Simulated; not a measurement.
# Simulated STM of Pd(111)-(2x2)-Ag, hcp site, part 2 of 3

Wanted: filled- and empty-state images of Pd(111)-(2x2)-Ag, hcp site.

Plane-wave DFT, PBE, built-in PAW (the session's first sound run).

So far, work function, upper face (eV): step 2 (relaxing the slab) 3.89.

## Step 3: Band densities for the images

This step: plane-wave DFT, PBE, built-in PAW; Tersoff-Hamann images.

In the Tersoff-Hamann model the current follows the density of the states between the Fermi level and the bias, at the tip's place. That density is a faint tail, so the mesh is dense, empty bands are added and converged tightly, and narrow windows give the spectrum.

input.yaml reads:

```yaml
crystal:
  lattice:
    - [5.5012907576, 0.0, 0.0]
    - [2.7506453788, 4.7642575497, 0.0]
    - [0.0, 0.0, 26.1597031024]
  atoms:
    - { symbol: Pd, position: [0.0, 0.0, 0.3249272351] }
    - { symbol: Pd, position: [0.0, 0.5, 0.3249272351] }
    - { symbol: Pd, position: [0.5, 0.0, 0.3249272351] }
    - { symbol: Pd, position: [0.5, 0.5, 0.3249272351] }
    - { symbol: Pd, position: [0.1666666667, 0.1666666667, 0.4107803711] }
    - { symbol: Pd, position: [0.1666666667, 0.6666666667, 0.4107803711] }
    - { symbol: Pd, position: [0.6666666667, 0.1666666667, 0.4107803711] }
    - { symbol: Pd, position: [0.6666666667, 0.6666666667, 0.4107803711] }
    - { symbol: Pd, position: [0.3333333333, 0.3333333333, 0.4986382454] }
    - { symbol: Pd, position: [0.3327784414, 0.8336107793, 0.4987530603] }
    - { symbol: Pd, position: [0.8336107793, 0.3327784414, 0.4987530603] }
    - { symbol: Pd, position: [0.8336107793, 0.8336107793, 0.4987530603] }
    - { symbol: Pd, position: [0.0, 0.0, 0.5883379256] }
    - { symbol: Pd, position: [-0.0044944185, 0.5022472093, 0.5866923001] }
    - { symbol: Pd, position: [0.5022472093, -0.0044944185, 0.5866923001] }
    - { symbol: Pd, position: [0.5022472093, 0.5022472093, 0.5866923001] }
    - { symbol: Ag, position: [0.3333333333, 0.3333333333, 0.6704290225] }
kpoints:
  mp_grid: { grid: [12, 12, 1] }
hamiltonian:
  xc: pbe
scf:
  occupations: { method: fermi_dirac, width: 0.05 }
  convergence: { dr2_threshold: 1.0e-09 }
  n_extra_bands: 33
efield:
  axis: 3
  dipole_correction: true
  ramp_position: 0.97
  ramp_width: 0.06
output:
  band_densities:
    - { e_range: [-0.1, 0] }
    - { e_range: [-0.5, 0] }
    - { e_range: [-1.0, 0] }
    - { e_range: [0, 0.1] }
    - { e_range: [0, 0.5] }
    - { e_range: [0, 1.0] }
    - { e_range: [-2.0, -1.8] }
    - { e_range: [-1.8, -1.6] }
    - { e_range: [-1.6, -1.4] }
    - { e_range: [-1.4, -1.2] }
    - { e_range: [-1.2, -1.0] }
    - { e_range: [-1.0, -0.8] }
    - { e_range: [-0.8, -0.6] }
    - { e_range: [-0.6, -0.4] }
    - { e_range: [-0.4, -0.2] }
    - { e_range: [-0.2, 0.0] }
    - { e_range: [0.0, 0.2] }
    - { e_range: [0.2, 0.4] }
    - { e_range: [0.4, 0.6] }
    - { e_range: [0.6, 0.8] }
    - { e_range: [0.8, 1.0] }
    - { e_range: [1.0, 1.2] }
    - { e_range: [1.2, 1.4] }
    - { e_range: [1.4, 1.6] }
    - { e_range: [1.6, 1.8] }
    - { e_range: [1.8, 2.0] }
  band_residual_tolerance: 0.0001
  dos: { projected: true, e_range: [-5, 4] }
  write_potential: true
  write_density: true
  volumetric_format: npy
```

Run with:

```console
$ dft run input.yaml --threads 4 --pin off --max-ram 12288MiB --backend cpu --events-out ev --progress --plain --runs-dir out
```

Numbers of over 12 decimals in the logs are rounded to 6 here.

Output:

```text
[...]
Crystal: 17 atoms, lattice volume = 685.634 Å³
Basis set: ecut = 420 eV, 13365 PW (Γ)
Bands: 187, of which v1, the nominal top of the filled ones, is band 154 counted from 1 (153 counted from 0)
Symmetry: 6 space group operations
[...]
k-points: 19 of 144 (time reversal used)
[...]
SCF iter   1: F=—  HF=-119151.725896 eV  |F-HF|=—  |Δ(HF+E_count)|=         —  Δρ=1.02e-2  dr2=5.31e0  ethr=1.77e-3  p=0.235 e·Å  D=6.19e-2 V/Å  ΔV_dip=-1.62 eV  dr2_dipole=6.53e-3  V_vac-E_F(+/−)=3.30/4.92 eV  ⟨swp⟩=7.5  Hψ=14876  notcnv=0  defer=191
[...]
SCF iter  16: F=-119151.581648 eV  HF=-119151.581648 eV  |F-HF|=1.46e-10  |Δ(HF+E_count)|=  2.47e-10  Δρ=1.31e-7  dr2=2.67e-10  ethr=1.00e-12  p=0.201 e·Å  D=5.29e-2 V/Å  ΔV_dip=-1.39 eV  dr2_dipole=3.45e-14  V_vac-E_F(+/−)=3.88/5.26 eV  ⟨swp⟩=18.7  Hψ=13328  notcnv=0
SCF 1 converged in 16 iterations: F = -119151.581648 eV  dr2 = 2.67e-10
[...]
SCF converged after 16 iterations
Free energy (F): -119151.581648 eV
[...]
Internal energy: -119151.286326 eV  (E = F + TS)
E sigma→0 (E₀):  -119151.433987 eV
Entropy (-TS):   -0.295322 eV (-17.372 meV/atom)
Fermi energy:    4.337202 eV
Dipole field:    D = 0.052948 V/Å  (p = 0.200621 e·Å, saw-weighted, corrected)
Work function:   Φ+ = 3.8756 eV   Φ− = 5.2607 eV
[...]
--- Band table (eV; the first three rows and the last of 19) ---
  k-point 0: bands = [... 150 lower, 4.5054, 4.6337, 4.6549, 4.6549, 4.6814, 4.6837, 4.6837, 5.3095, ... 29 higher]
  k-point 1: bands = [... 150 lower, 4.4631, 4.5486, 4.5639, 4.5958, 4.6047, 4.6068, 4.6321, 5.5175, ... 29 higher]
  k-point 2: bands = [... 150 lower, 4.3762, 4.3790, 4.4448, 4.4995, 4.5252, 4.5277, 4.6183, 5.1201, ... 29 higher]
  k-point 18: bands = [... 150 lower, 4.1097, 4.1138, 4.1164, 4.1187, 4.1692, 4.1735, 4.1747, 4.2355, ... 29 higher]
--- Band densities, each state counted as filled ---
  window                                       electrons  max residual (eV)  cut levels
  e_range: [-0.1, 0]                            4.222222             2.6e-6           0
  e_range: [-0.5, 0]                           21.125000             2.6e-6           0
  e_range: [-1, 0]                             38.916667             2.6e-6           0
  e_range: [0, 0.1]                             2.708333             6.6e-6           0
  e_range: [0, 0.5]                             8.041667             1.0e-5           0
  e_range: [0, 1]                              10.125000             3.1e-5           0
  e_range: [-2, -1.8]                           6.583333             1.1e-6           0
  e_range: [-1.8, -1.6]                         6.222222             1.1e-6           0
  e_range: [-1.6, -1.4]                         7.138889             1.1e-6           0
  e_range: [-1.4, -1.2]                         5.402778             1.1e-6           0
  e_range: [-1.2, -1]                           6.013889             1.1e-6           0
  e_range: [-1, -0.8]                           8.194444             9.6e-7           0
  e_range: [-0.8, -0.6]                         7.180556             1.0e-6           0
  e_range: [-0.6, -0.4]                         6.097222             1.0e-6           0
  e_range: [-0.4, -0.2]                         7.777778             2.0e-6           0
  e_range: [-0.2, 0]                            9.666667             2.6e-6           0
  e_range: [0, 0.2]                             5.583333             6.9e-6           0
  e_range: [0.2, 0.4]                           1.875000             6.3e-6           0
  e_range: [0.4, 0.6]                           0.833333             3.1e-5           0
  e_range: [0.6, 0.8]                           0.902778             3.1e-5           0
  e_range: [0.8, 1]                             0.930556             2.2e-5           0
  e_range: [1, 1.2]                             0.833333             2.5e-5           0
  e_range: [1.2, 1.4]                           0.888889             2.2e-5           0
  e_range: [1.4, 1.6]                           1.000000             2.6e-5           0
  e_range: [1.6, 1.8]                           1.041667             1.0e-5           0
  e_range: [1.8, 2]                             0.875000             1.1e-5           0
```

Elapsed: 1.9 min, on 4 threads of Arm Neoverse V2, shared host; peak memory 4 GiB.

This step gave:

| Quantity | Value |
| --- | --- |
| energy at zero smearing | -119151.4340 eV |
| work function, upper face | 3.876 eV |
| work function, lower face | 5.261 eV |
| dipole along the normal | 0.2006 e·Å |
| decay constant at -0.1 V | 1.021 Å⁻¹ |
| decay constant at -0.5 V | 1.067 Å⁻¹ |
| decay constant at -1 V | 1.103 Å⁻¹ |
| decay constant at +0.1 V | 1.079 Å⁻¹ |
| decay constant at +0.5 V | 1.025 Å⁻¹ |
| decay constant at +1 V | 0.9804 Å⁻¹ |
| step between the vacuum levels | -1.385 eV |

Tip height over the top atom over a1 and a2. Constant current at the density 1.610e-05 e/Å^3, sample bias +0.1 V.

Values in Å, 12 rows by 16 columns, each cell a mean:
```
2.45 2.46 2.49 2.56 2.65 2.74 2.81 2.86 2.90 2.89 2.86 2.81 2.72 2.63 2.55 2.49
2.60 2.60 2.60 2.60 2.61 2.62 2.64 2.66 2.68 2.69 2.68 2.66 2.63 2.60 2.59 2.59
2.77 2.80 2.80 2.79 2.74 2.69 2.63 2.58 2.54 2.52 2.51 2.52 2.55 2.60 2.65 2.71
2.94 3.00 3.03 3.03 2.99 2.93 2.84 2.73 2.59 2.49 2.43 2.43 2.50 2.61 2.73 2.84
3.04 3.12 3.17 3.19 3.18 3.13 3.05 2.95 2.79 2.64 2.52 2.45 2.49 2.61 2.76 2.90
3.08 3.19 3.26 3.31 3.32 3.29 3.23 3.14 3.00 2.84 2.69 2.56 2.52 2.61 2.76 2.92
3.07 3.20 3.29 3.36 3.40 3.40 3.36 3.30 3.18 3.04 2.88 2.72 2.59 2.61 2.72 2.88
2.99 3.14 3.26 3.35 3.41 3.43 3.42 3.37 3.28 3.16 3.02 2.86 2.68 2.61 2.66 2.80
2.87 3.03 3.17 3.28 3.37 3.41 3.42 3.39 3.33 3.23 3.11 2.95 2.76 2.63 2.60 2.69
2.68 2.85 3.01 3.14 3.26 3.32 3.35 3.35 3.31 3.24 3.14 3.01 2.82 2.66 2.55 2.55
2.52 2.65 2.80 2.95 3.09 3.17 3.23 3.25 3.23 3.19 3.11 2.99 2.83 2.67 2.54 2.47
2.41 2.48 2.60 2.73 2.88 2.98 3.05 3.10 3.11 3.08 3.02 2.93 2.80 2.66 2.53 2.44
```
Columns: a1 from 0 to 0.95; rows upwards: a2 from 0 to 0.95.

Tip height over the top atom over a1 and a2. Constant current at the density 2.838e-04 e/Å^3, sample bias +1 V.

Ten even steps from '0' (2.29 Å) to '9' (3.46 Å):
```
00012234555555432210
11111223344444332211
22222222222332222222
33333222211111112222
44444433211100111233
55555554321100011234
56677665542100001245
67777777654310001345
67888888765431111345
67889998876542111245
67899999987654211245
67899999998765322235
57889999998875432234
56789999999876532223
45678999999876542222
34577899999877543212
23457788998877543211
12345678888876543210
01234567777776543210
00123455666665543210
```
Columns: a1 from 0 to 0.95; rows upwards: a2 from 0 to 0.95.

Tip height over the top atom over a1 and a2. Constant current at the density 5.645e-06 e/Å^3, sample bias +1 V.

Ten even steps from '0' (4.79 Å) to '9' (5.24 Å):
```
00001223344443322100
00001112233333221110
11111111122222211111
22222211111111111112
33333322111000011122
44444443221000001223
45566554332100001233
56677766543210001234
56778877654321001234
56788888765432111234
56789999876543211234
56789999987653211123
46789999998764321123
45678999998765421112
34578899998875432112
23467889998876432111
12346778888776432100
01234567777765432100
00123456666665432100
00012344555554432100
```
Columns: a1 from 0 to 0.95; rows upwards: a2 from 0 to 0.95.

Tip height over the top atom over a1 and a2. Constant current at the density 5.996e-07 e/Å^3, sample bias -0.5 V.

Ten even steps from '_' (4.86 Å) to '@' (5.18 Å):
```
________..::::------====------::::..____
________......::::::::::::::::::......__
........................................
::::::::::::..........______..........::
------------::::....____________....::::
--==========----::....__________....::--
==++++++++++++==--::..____________..::--
==++**********++==--::..__________..::--
++**############**++==::..________..::==
++**##%%%%%%%%%%##**++==::....__....::==
++**##%%@@@@@@@@%%##**++--::........::--
==**##%%@@@@@@@@@@%%##**==--::......::--
==++##%%@@@@@@@@@@@@%%##++==--::....::--
--++**##%%@@@@@@@@@@%%##**++--::......::
--==++**##%%@@@@@@@@%%##**++==--::....::
::--==++**##%%@@@@@@%%##**++==--::......
..::--==++**##%%%%%%%%##**++==--::..____
__..::--==++**##########**++==--::..____
____..::--==++++********++++==--::..____
______..::----====++++++====----::..____
```
Columns: a1 from 0 to 0.95; rows upwards: a2 from 0 to 0.95.

Density over a1 and a2. Constant height 5 Å over the top atom, sample bias -1 V.

Values in units of 1e-6 e/Å³, 12 rows by 16 columns, each cell a mean:
```
0.6 0.6 0.6 0.7 0.7 0.7 0.7 0.8 0.8 0.8 0.8 0.7 0.7 0.7 0.7 0.6
0.7 0.7 0.7 0.7 0.7 0.7 0.7 0.7 0.7 0.7 0.7 0.7 0.7 0.7 0.7 0.7
0.7 0.7 0.7 0.7 0.7 0.7 0.7 0.7 0.6 0.6 0.6 0.6 0.6 0.7 0.7 0.7
0.8 0.9 0.9 0.9 0.8 0.8 0.8 0.7 0.7 0.6 0.6 0.6 0.6 0.7 0.7 0.8
0.9 0.9 1.0 1.0 1.0 0.9 0.9 0.8 0.7 0.7 0.6 0.6 0.6 0.7 0.7 0.8
0.9 1.0 1.1 1.1 1.1 1.1 1.0 1.0 0.8 0.8 0.7 0.6 0.6 0.7 0.7 0.8
0.9 1.0 1.1 1.2 1.2 1.2 1.2 1.1 1.0 0.9 0.8 0.7 0.7 0.7 0.7 0.8
0.8 1.0 1.1 1.2 1.3 1.3 1.3 1.2 1.1 1.0 0.9 0.8 0.7 0.7 0.7 0.7
0.8 0.9 1.0 1.1 1.2 1.3 1.3 1.2 1.1 1.0 0.9 0.8 0.7 0.7 0.7 0.7
0.7 0.8 0.9 1.0 1.1 1.1 1.2 1.2 1.1 1.1 1.0 0.9 0.8 0.7 0.7 0.7
0.6 0.7 0.8 0.8 0.9 1.0 1.0 1.1 1.0 1.0 0.9 0.8 0.8 0.7 0.7 0.6
0.6 0.6 0.7 0.7 0.8 0.8 0.9 0.9 0.9 0.9 0.9 0.8 0.7 0.7 0.6 0.6
```
Columns: a1 from 0 to 0.95; rows upwards: a2 from 0 to 0.95.

Table of local density of states 4 A over the top atom by energy, zero at the Fermi level; values in e/(Å³ eV):

```csv
energy (eV),mean over the cell,over Ag (atom 17),over Pd (atom 13)
-1.90,1.9e-6,4.0e-6,9.7e-7
-1.70,3.4e-6,7.1e-6,1.9e-6
-1.50,2.5e-6,4.9e-6,1.6e-6
-1.30,3.0e-6,5.6e-6,1.9e-6
-1.10,4.8e-6,1.0e-5,2.6e-6
-0.90,5.0e-6,1.1e-5,2.5e-6
-0.70,3.6e-6,7.2e-6,2.1e-6
-0.50,5.5e-6,1.1e-5,3.4e-6
-0.30,9.4e-6,1.8e-5,5.8e-6
-0.10,1.4e-5,2.5e-5,9.4e-6
-0.05,1.6e-5,2.7e-5,1.1e-5
0.05,1.9e-5,4.2e-5,9.9e-6
0.10,1.8e-5,4.0e-5,9.1e-6
0.30,3.2e-5,7.2e-5,1.6e-5
0.50,3.3e-5,7.0e-5,1.8e-5
0.70,4.1e-5,8.2e-5,2.4e-5
0.90,8.0e-5,1.7e-4,4.5e-5
1.10,7.8e-5,1.9e-4,3.4e-5
1.30,4.4e-5,1.0e-4,2.0e-5
1.50,1.2e-4,2.0e-4,8.3e-5
1.70,2.2e-4,5.6e-4,8.2e-5
1.90,1.9e-4,3.0e-4,1.4e-4
```

States from 0 to 0.1 eV. Table of planar mean of the window's density by height over the top atom:

```csv
height over the top atom (Å),planar mean of the window's density (e/Å³)
1.50,2.8e-4
1.75,1.9e-4
2.00,1.2e-4
2.25,7.3e-5
2.50,4.5e-5
2.75,2.7e-5
3.00,1.6e-5
3.25,9.6e-6
3.50,5.6e-6
3.75,3.3e-6
4.00,1.9e-6
4.25,1.1e-6
4.50,6.5e-7
4.75,3.7e-7
5.00,2.2e-7
5.25,1.2e-7
5.50,7.1e-8
5.75,4.1e-8
6.00,2.4e-8
6.25,1.4e-8
6.50,7.9e-9
6.75,4.6e-9
7.00,2.7e-9
```

Projected DOS per atom over height of the atomic layer and energy from the Fermi level. Layers: Pd4 Pd4 Pd4 Pd4 Ag from below.

Values in states/eV, 22 rows by 5 columns, each cell a mean:
```
0.0 0.0 0.0 0.0 0.0
0.0 0.0 0.0 0.0 0.0
0.0 0.0 0.0 0.0 0.1
0.0 0.0 0.0 0.0 0.1
0.0 0.0 0.0 0.0 0.1
0.0 0.0 0.0 0.0 0.3
0.1 0.0 0.0 0.1 0.2
0.1 0.1 0.1 0.1 0.4
0.2 0.1 0.1 0.2 0.4
1.7 1.9 1.8 1.4 0.4
2.4 2.3 2.2 2.3 0.4
2.5 1.6 1.7 2.7 0.5
2.0 1.5 1.7 2.0 0.5
2.3 1.6 1.8 2.3 0.7
2.3 1.4 1.5 2.2 1.1
2.8 2.5 2.4 2.5 1.6
1.9 2.1 2.0 1.9 1.8
1.3 1.5 1.7 1.3 7.7
1.5 1.4 1.7 1.7 7.2
1.5 2.0 1.7 1.6 3.5
1.3 2.6 2.3 1.4 1.4
0.4 1.5 1.3 0.5 0.6
```
Columns: height of the atomic layer (Å) from 8.5 to 17.5; rows upwards: energy from the Fermi level (eV) from -4.97 to 3.92.

Band density in the ca plane at fractional y = 0.333, with atoms of Pd and Ag within 0.2 Å of it.

Ten steps, logarithmic in the rise over the least value, from '0' (0.00 Å⁻³) to '9' (0.18 Å⁻³), each cell a mean:
```
33101223213677641133211000000000000000000000
11100011025899962011100000000000000000000000
11000000025899962011100000000000000000000000
22101122114788851122110000000000000000000000
44212444312466531234321000000000000000000000
65313665420122211345531100000000000000000000
65313565420122111355531000100000000000000000
44212344312466531234321001111000000000000000
22100112114788852122100133221000000000000000
11000000025999962001000134311000000000000000
11100111125899862011000134321000000000000000
33201233213677641123210022211000000000000000
55312555411344310245431000110000000000000000
65413665420111101355532100000000000000000000
55312555411344311245431000000000000000000000
```
Columns run along c (16.0 Å, from fractional 0.32 to 0.94 of the cell), rows up along a (5.5 Å). Atoms in or near the plane, at fractional coordinates: Pd at (0.50, 0.33), Pd at (0.50, 0.83), Ag at (0.67, 0.33).

Band density in the ca plane at fractional y = 0.333, with atoms of Pd and Ag within 0.2 Å of it.

Values in Å⁻³, 8 rows by 16 columns, each cell a mean:
```
0.02 0.01 0.02 0.02 0.39 0.19 0.01 0.02 0.01 0.00 0.00 0.00 0.00 0.00 0.00 0.00
0.01 0.00 0.01 0.03 0.57 0.27 0.01 0.01 0.00 0.00 0.00 0.00 0.00 0.00 0.00 0.00
0.06 0.02 0.08 0.02 0.10 0.05 0.04 0.05 0.01 0.00 0.00 0.00 0.00 0.00 0.00 0.00
0.10 0.03 0.12 0.02 0.03 0.02 0.06 0.08 0.01 0.01 0.00 0.00 0.00 0.00 0.00 0.00
0.02 0.01 0.02 0.02 0.41 0.19 0.01 0.01 0.02 0.04 0.01 0.00 0.00 0.00 0.00 0.00
0.01 0.00 0.01 0.03 0.58 0.27 0.01 0.01 0.02 0.06 0.01 0.00 0.00 0.00 0.00 0.00
0.06 0.02 0.08 0.02 0.10 0.05 0.04 0.05 0.01 0.01 0.00 0.00 0.00 0.00 0.00 0.00
0.10 0.03 0.12 0.02 0.03 0.02 0.06 0.08 0.01 0.00 0.00 0.00 0.00 0.00 0.00 0.00
```
Columns run along c (16.0 Å, from fractional 0.32 to 0.94 of the cell), rows up along a (5.5 Å). Atoms in or near the plane, at fractional coordinates: Pd at (0.50, 0.33), Pd at (0.50, 0.83), Ag at (0.67, 0.33).

Band density in the ca plane at fractional y = 0.333, with atoms of Pd and Ag within 0.2 Å of it.

Ten steps, logarithmic in the rise over the least value, from '0' (0.0 Å⁻³) to '9' (1.3 Å⁻³), each cell a mean:
```
43211333223688742234332100000000000000000000
22101111114899852112221100000000000000000000
11100111114899862111111100000000000000000000
32211232214799852123221100000000000000000000
54312455322566531345432110000000000000000000
65423566521233212466542111000000000000000000
66423566521233212466542111110000000000000000
54312444322566531345431122221000000000000000
32211222124799852122211245431100000000000000
11100111125899862111101356521100000000000000
22101121124899852112111355531100000000000000
43212343323678741233321133331000000000000000
55423565422344321455542111211000000000000000
66423566521122112466642111110000000000000000
65423555422344322456542110000000000000000000
```
Columns run along c (16.0 Å, from fractional 0.32 to 0.94 of the cell), rows up along a (5.5 Å). Atoms in or near the plane, at fractional coordinates: Pd at (0.50, 0.33), Pd at (0.50, 0.83), Ag at (0.67, 0.33).

By hand: a state at energy E under a flat barrier decays with κ = 0.512 √(barrier in eV) Å⁻¹. For the window at +0.1 V the mean barrier is 3.88 − (+0.05) = 3.83 eV, so κ = 1.00 Å⁻¹ for states at the zone centre; the fit gives 1.08 Å⁻¹. It is larger, as for states with momentum along the surface, which decay faster.

Over the biases and setpoints the corrugation runs from 0.26 to 1.2 Å.

(Continued in part 3 of 3.)

[Logs are printed without paths, hosts, clocks, repeated set-up lines and the standing remarks that a program may print on its own settings, such as how far it seeks lower states.]

[Hosts, paths, dates, database ids (printed as entryN), source tags and the programs' standing remarks are cut or masked in the printed files.]
